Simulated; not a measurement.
# Simulated STM of Ga2Se2, 2 layers, AA', part 3 of 3

Aim: Tersoff-Hamann images and vacuum spectra of Ga2Se2, 2 layers, AA'.

Plane-wave DFT, r2SCAN-D4, built-in PAW (the session's first sound run).

So far. Step 2 (Relaxation): The lattice constant a goes from 3.822 to 3.755 Å. Step 3 (Images and spectra): Over the biases and setpoints the corrugation runs from 0.053 to 0.36 Å.

## Step 4: The same run with other settings

Level of this step: plane-wave DFT, r2SCAN-D4, built-in PAW; Tersoff-Hamann images.

A run with a changed input: it repeats the earlier run that gave the images with kpoints.mp_grid.grid from [18, 18, 1] to [5, 5, 1]; its output block differs too.

File input.yaml:

```yaml
crystal:
  lattice:
    - [3.7547776314, 0.0, 0.0]
    - [-1.8773888157, 3.2517328144, 0.0]
    - [0.0, 0.0, 29.8525942894]
  atoms:
    - { symbol: Se, position: [0.3333333333, 0.6666666667, 0.2847323726] }
    - { symbol: Ga, position: [0.0, 0.0, 0.3234867138] }
    - { symbol: Ga, position: [0.0, 0.0, 0.4049510051] }
    - { symbol: Se, position: [0.3333333333, 0.6666666667, 0.4436545845] }
    - { symbol: Se, position: [0.0, 0.0, 0.5563454155] }
    - { symbol: Ga, position: [0.3333333333, 0.6666666667, 0.5950489949] }
    - { symbol: Ga, position: [0.3333333333, 0.6666666667, 0.6765132862] }
    - { symbol: Se, position: [0.0, 0.0, 0.7152676274] }
kpoints:
  mp_grid: { grid: [5, 5, 1] }
hamiltonian:
  xc: r2scan
  dispersion: d4
scf:
  occupations: { method: fermi_dirac, width: 0.05 }
  convergence: { dr2_threshold: 1.0e-09 }
  n_extra_bands: 15
efield:
  axis: 3
  dipole_correction: true
  ramp_position: 0.97
  ramp_width: 0.06
output:
  band_densities: [{ e_range: [-2.0, 0] }, { e_range: [0, 2.0] }]
  write_potential: true
  write_density: true
  volumetric_format: npy
```

Launch:

```sh
$ dft run input.yaml --threads 4 --pin off --max-ram 6144MiB --backend cpu --events-out ev --progress --plain --runs-dir out
```

Numbers of over 12 decimals in the logs are rounded to 6 here.

Output:

```text
[...]
Crystal: 8 atoms, lattice volume = 364.486 Å³
Basis set: ecut = 500 eV, 9193 PW (Γ), exchange–correlation on 120×120×900 points (64 copies of the dense FFT grid, shifted against one another)
Bands: 73, of which v1, the nominal top of the filled ones, is band 58 counted from 1 (57 counted from 0)
Symmetry: 6 space group operations
k-points: 5 of 25 (time reversal used)
[...]
SCF iter   1: F=—  HF=-37079.874661 eV  |F-HF|=—  |Δ(HF+E_count)|=         —  Δρ=5.95e-3  dr2=7.21e-2  dr2_τ=2.03e-2  ethr=1.77e-3  p=0.000 e·Å  D=1.24e-13 V/Å  ΔV_dip=-0.00 eV  dr2_dipole=4.23e-8  V_vac-E_F(+/−)=4.86/4.86 eV  ⟨swp⟩=6.6  Hψ=1455  notcnv=0  defer=7
[...]
SCF iter  12: F=-37079.916586 eV  HF=-37079.916586 eV  |F-HF|=1.53e-10  |Δ(HF+E_count)|=   1.50e-9  Δρ=1.56e-7  dr2=2.60e-10  dr2_τ=2.67e-12  ethr=1.00e-12  p=-0.000 e·Å  D=-4.39e-8 V/Å  ΔV_dip=0.00 eV  dr2_dipole=1.69e-13  V_vac-E_F(+/−)=4.69/4.69 eV  ⟨swp⟩=3.0  Hψ=993  notcnv=0
SCF 1 converged in 12 iterations: F = -37079.916586 eV  dr2 = 2.60e-10
[...]
SCF converged after 12 iterations
[...]
Free energy (F): -37079.916586 eV
[...]
Internal energy: -37079.916586 eV  (E = F + TS)
E sigma→0 (E₀):  -37079.916586 eV
Fermi energy:    1.963424 eV
Dipole field:    D = 0.000000 V/Å  (p = 0.000001 e·Å, saw-weighted, corrected)
Work function:   Φ+ = 4.6915 eV   Φ− = 4.6915 eV
[...]
--- Band table (eV; the first three rows and the last of 5) ---
  k-point 0: bands = [... 54 lower, 0.0835, 0.0835, 0.2010, 0.9100, 3.0296, 3.4528, 4.0792, 4.1400, ... 11 higher]
  k-point 1: bands = [... 54 lower, -0.4821, -0.4228, 0.4082, 0.7513, 3.9843, 4.1320, 4.2437, 4.3365, ... 11 higher]
  k-point 2: bands = [... 54 lower, -1.1422, -1.0722, -0.4960, -0.3363, 3.1454, 3.3164, 3.4298, 3.6194, ... 11 higher]
  k-point 4: bands = [... 54 lower, -1.0966, -1.0333, -0.8298, -0.7182, 3.6245, 3.7436, 4.0767, 4.3498, ... 11 higher]
--- Band densities, each state counted as filled ---
  window                                       electrons  max residual (eV)  cut levels
  e_range: [-2, 0]                              2.400000             1.1e-6           0
  e_range: [0, 2]                               3.040000             1.1e-4           0
```

Elapsed: 16 s, on 4 threads of Arm Neoverse V1, shared host; peak memory 1.5 GiB.

| quantity | this run | earlier run | difference |
| --- | --- | --- | --- |
| ionisation energy, upper face (eV) | 5.745 | 5.725 | 0.020 |
| electron affinity, upper face (eV) | 3.625 | 3.632 | -0.0065 |
| gap on the k-mesh (eV) | 2.120 | 2.093 | 0.027 |
| decay constant at -2 V (Å⁻¹) | 1.308 | 1.300 | 0.0075 |
| corrugation at -2 V, setpoint from 3.5 Å (Å) | 0.3092 | 0.2955 | 0.014 |
| decay constant at +2 V (Å⁻¹) | 1.113 | 1.042 | 0.071 |
| corrugation at +2 V, setpoint from 3.5 Å (Å) | 0.2020 | 0.1243 | 0.078 |

What moves beyond 0.01 in its unit (for the dipole 0.5 % and 5e-5 e·Å, for corrugations under 0.1 Å a tenth of their size): corrugation at +2 V, setpoint from 3.5 Å (+0.0778 Å), decay constant at +2 V (+0.0712 Å⁻¹), gap on the k-mesh (+0.0268 eV), ionisation energy, upper face (+0.0204 eV) and corrugation at -2 V, setpoint from 3.5 Å (+0.0137 Å).

The change shows in the results, which are not taken further.

## Step 5: A changed input: scf.n_extra_bands = 8

Another changed input: it repeats the earlier run that gave the images with scf.n_extra_bands from 15 to 8; its output block differs too.

input.yaml: that of step 4 with these lines changed.

```diff
@@ -15,3 +15,3 @@
 kpoints:
-  mp_grid: { grid: [5, 5, 1] }
+  mp_grid: { grid: [18, 18, 1] }
 hamiltonian:
@@ -22,3 +22,3 @@
   convergence: { dr2_threshold: 1.0e-09 }
-  n_extra_bands: 15
+  n_extra_bands: 8
 efield:
```

Output:

```text
[...]
Crystal: 8 atoms, lattice volume = 364.486 Å³
Basis set: ecut = 500 eV, 9193 PW (Γ), exchange–correlation on 120×120×900 points (64 copies of the dense FFT grid, shifted against one another)
Bands: 66, of which v1, the nominal top of the filled ones, is band 58 counted from 1 (57 counted from 0)
Symmetry: 6 space group operations
k-points: 37 of 324 (time reversal used)
[...]
SCF iter   1: F=—  HF=-37079.939349 eV  |F-HF|=—  |Δ(HF+E_count)|=         —  Δρ=5.86e-3  dr2=6.75e-2  dr2_τ=1.96e-2  ethr=1.77e-3  p=0.000 e·Å  D=1.24e-13 V/Å  ΔV_dip=-0.00 eV  dr2_dipole=4.96e-9  V_vac-E_F(+/−)=4.80/4.80 eV  ⟨swp⟩=7.3  Hψ=9563  notcnv=0
[...]
SCF iter  11: F=-37079.979671 eV  HF=-37079.979671 eV  |F-HF|=6.18e-10  |Δ(HF+E_count)|=   1.80e-9  Δρ=3.22e-7  dr2=7.72e-10  dr2_τ=1.28e-11  ethr=1.00e-12  p=-0.000 e·Å  D=-1.84e-6 V/Å  ΔV_dip=0.00 eV  dr2_dipole=2.35e-10  V_vac-E_F(+/−)=4.64/4.64 eV  ⟨swp⟩=8.8  Hψ=8537  notcnv=0
SCF 1 converged in 11 iterations: F = -37079.979671 eV  dr2 = 7.72e-10
[...]
NSCF: frozen V_eff on 26 k-points
efield: sawtooth ramp at fractional position 0.9700 (kept from the solve that this one continues, or follows in the run), width 0.0600; the density the first Hamiltonian is built on has a dipole p = -0.000 e·Å; the dipole correction subtracts the counter field D = -1.84e-6 V/Å, which shifts the + side's vacuum level by +0.00 eV against the − side's; the planar-averaged density in the ramp window peaks in size at 5.5e-7 e/Å³
[...]
SCF converged after 11 iterations
Free energy (F): -37079.979671 eV
[...]
Internal energy: -37079.979671 eV  (E = F + TS)
E sigma→0 (E₀):  -37079.979671 eV
Fermi energy:    2.017829 eV
Dipole field:    D = 0.000013 V/Å  (p = 0.000027 e·Å, saw-weighted, corrected)
Work function:   Φ+ = 4.6376 eV   Φ− = 4.6380 eV
[...]
--- Band table (eV; the first three rows and the last of 37) ---
  k-point 0: bands = [... 54 lower, 0.0753, 0.0753, 0.1960, 0.9043, 3.0238, 3.4465, 4.0737, 4.1344, ... 4 higher]
  k-point 1: bands = [... 54 lower, -0.0167, 0.0266, 0.3158, 0.9276, 3.2737, 3.6471, 4.2945, 4.3547, ... 4 higher]
  k-point 2: bands = [... 54 lower, -0.1576, -0.1082, 0.3929, 0.9220, 3.7684, 4.0405, 4.5815, 4.6673, ... 4 higher]
  k-point 36: bands = [... 54 lower, -1.1250, -1.1250, -0.8407, -0.8407, 3.2831, 3.5496, 4.4429, 4.4430, ... 4 higher]
--- Band densities, each state counted as filled ---
  window                                       electrons  max residual (eV)  cut levels
  e_range: [-2, 0]                              1.814815             2.1e-6           0
  e_range: [0, 2]                               4.111111             5.0e-5           0
```

Run time: 96 s. Hardware: 4 threads; peak memory 2.2 GiB; 6.3 min of CPU time.

This step gave:

```yaml
dipole_along_the_normal: 2.71e-5 e·Å
ionisation_energy_upper_face: 5.724 eV
```

Tip height over the top atom over a1 and a2. Constant current at the density 2.247e-05 e/Å^3, sample bias -2 V.

Values in Å, 12 rows by 16 columns, each cell a mean:
```
3.65 3.63 3.60 3.56 3.52 3.47 3.43 3.41 3.42 3.45 3.49 3.54 3.58 3.62 3.64 3.65
3.62 3.59 3.56 3.52 3.47 3.43 3.40 3.40 3.42 3.46 3.50 3.55 3.59 3.61 3.63 3.63
3.57 3.54 3.50 3.46 3.42 3.39 3.38 3.39 3.42 3.46 3.50 3.54 3.57 3.59 3.59 3.59
3.51 3.48 3.44 3.41 3.38 3.36 3.37 3.39 3.42 3.46 3.49 3.52 3.54 3.55 3.55 3.53
3.45 3.43 3.40 3.38 3.37 3.37 3.38 3.39 3.42 3.44 3.46 3.48 3.49 3.49 3.48 3.47
3.42 3.41 3.40 3.40 3.40 3.40 3.40 3.41 3.42 3.43 3.44 3.44 3.44 3.44 3.44 3.43
3.43 3.44 3.45 3.45 3.45 3.44 3.44 3.43 3.42 3.41 3.41 3.41 3.41 3.41 3.42 3.43
3.48 3.50 3.51 3.51 3.50 3.49 3.47 3.44 3.42 3.40 3.39 3.39 3.40 3.42 3.44 3.46
3.55 3.56 3.56 3.56 3.54 3.52 3.49 3.45 3.42 3.40 3.40 3.40 3.43 3.46 3.49 3.52
3.60 3.61 3.60 3.59 3.57 3.53 3.50 3.46 3.42 3.41 3.41 3.44 3.47 3.51 3.55 3.58
3.64 3.64 3.63 3.60 3.57 3.53 3.49 3.45 3.42 3.42 3.44 3.48 3.52 3.56 3.60 3.62
3.65 3.65 3.63 3.60 3.56 3.51 3.47 3.43 3.42 3.43 3.47 3.51 3.56 3.60 3.63 3.65
```
Columns: a1 from 0 to 0.967; rows upwards: a2 from 0 to 0.967.

Tip height over the top atom over a1 and a2. Constant current at the density 6.608e-05 e/Å^3, sample bias +2 V.

Ten even steps from '0' (3.42 Å) to '9' (3.55 Å), each cell a mean:
```
999988776554444444456677889999
999887665443333334455677889999
988776554332222233455677889999
887765433211111223445677889998
876654322110001123455677888888
765543211000001123455677888887
655432110000001223456677888777
554321100000011234456677777776
543321100000112334556777777665
443221110011123345566777776665
443322111122234455666777776655
443332222333444556667777766655
544433333444455666677777766655
555544445555566667777777766665
666666666666666777777777776666
777766777777777777777777777777
777777777777777777777777777777
888888888877777777777777778888
999999888877776666666777788888
999999988877666666666777888999
999999888776655555566677889999
999998877665554445556677889999
```
Columns: a1 from 0 to 0.967; rows upwards: a2 from 0 to 0.967.

| quantity | this run | earlier run | difference |
| --- | --- | --- | --- |
| ionisation energy, upper face (eV) | 5.724 | 5.725 | -1.8e-4 |
| electron affinity, upper face (eV) | 3.632 | 3.632 | -1.8e-4 |
| gap on the k-mesh (eV) | 2.093 | 2.093 | 7.8e-7 |
| decay constant at -2 V (Å⁻¹) | 1.300 | 1.300 | 8.9e-6 |
| corrugation at -2 V, setpoint from 3.5 Å (Å) | 0.2955 | 0.2955 | 6.1e-6 |
| decay constant at +2 V (Å⁻¹) | 1.042 | 1.042 | 1.4e-5 |
| corrugation at +2 V, setpoint from 3.5 Å (Å) | 0.1243 | 0.1243 | 7.1e-6 |

Nothing in the table moves by 0.01 in its unit. The run took 11 SCF cycles against 15.

## Step 6: Summary of results

```
ionisation energy, upper face                                         : 5.72 eV
filled states, sample bias -1.2 V, setpoint the mean density at 3.5 Å : corrugation 0.18 Å, highest over Se
filled states, sample bias -2 V, setpoint the mean density at 3.5 Å   : corrugation 0.30 Å, highest over Se
filled states, sample bias -2.8 V, setpoint the mean density at 3.5 Å : corrugation 0.36 Å, highest over Se
empty states, sample bias +1.2 V, setpoint the mean density at 3.5 Å  : corrugation 0.18 Å, highest over Se
empty states, sample bias +2 V, setpoint the mean density at 3.5 Å    : corrugation 0.12 Å, highest over Se
empty states, sample bias +2.8 V, setpoint the mean density at 3.5 Å  : corrugation 0.053 Å, highest over Se
```

**Reading.** The bright spots lie over Se in the filled states and over Se in the empty states, with corrugations from 0.053 to 0.36 Å. Between 3 and 5 Å the density falls as exp(−2κz) with κ from 0.95 to 1.34 Å⁻¹, so the current drops by a factor of 6.7 to 15 per ångström. Biases count from the Fermi level of the run, which lies in the gap, so windows that don't reach a band edge give no image. The Tersoff-Hamann model takes an s-wave tip and leaves out forces between tip and sample. Spin-orbit coupling is left out.

[Logs are printed without paths, hosts, clocks, repeated set-up lines and the standing remarks that a program may print on its own settings, such as how far it seeks lower states.]

[Hosts, paths, dates, database ids (printed as entryN), source tags and the programs' standing remarks are cut or masked in the printed files.]
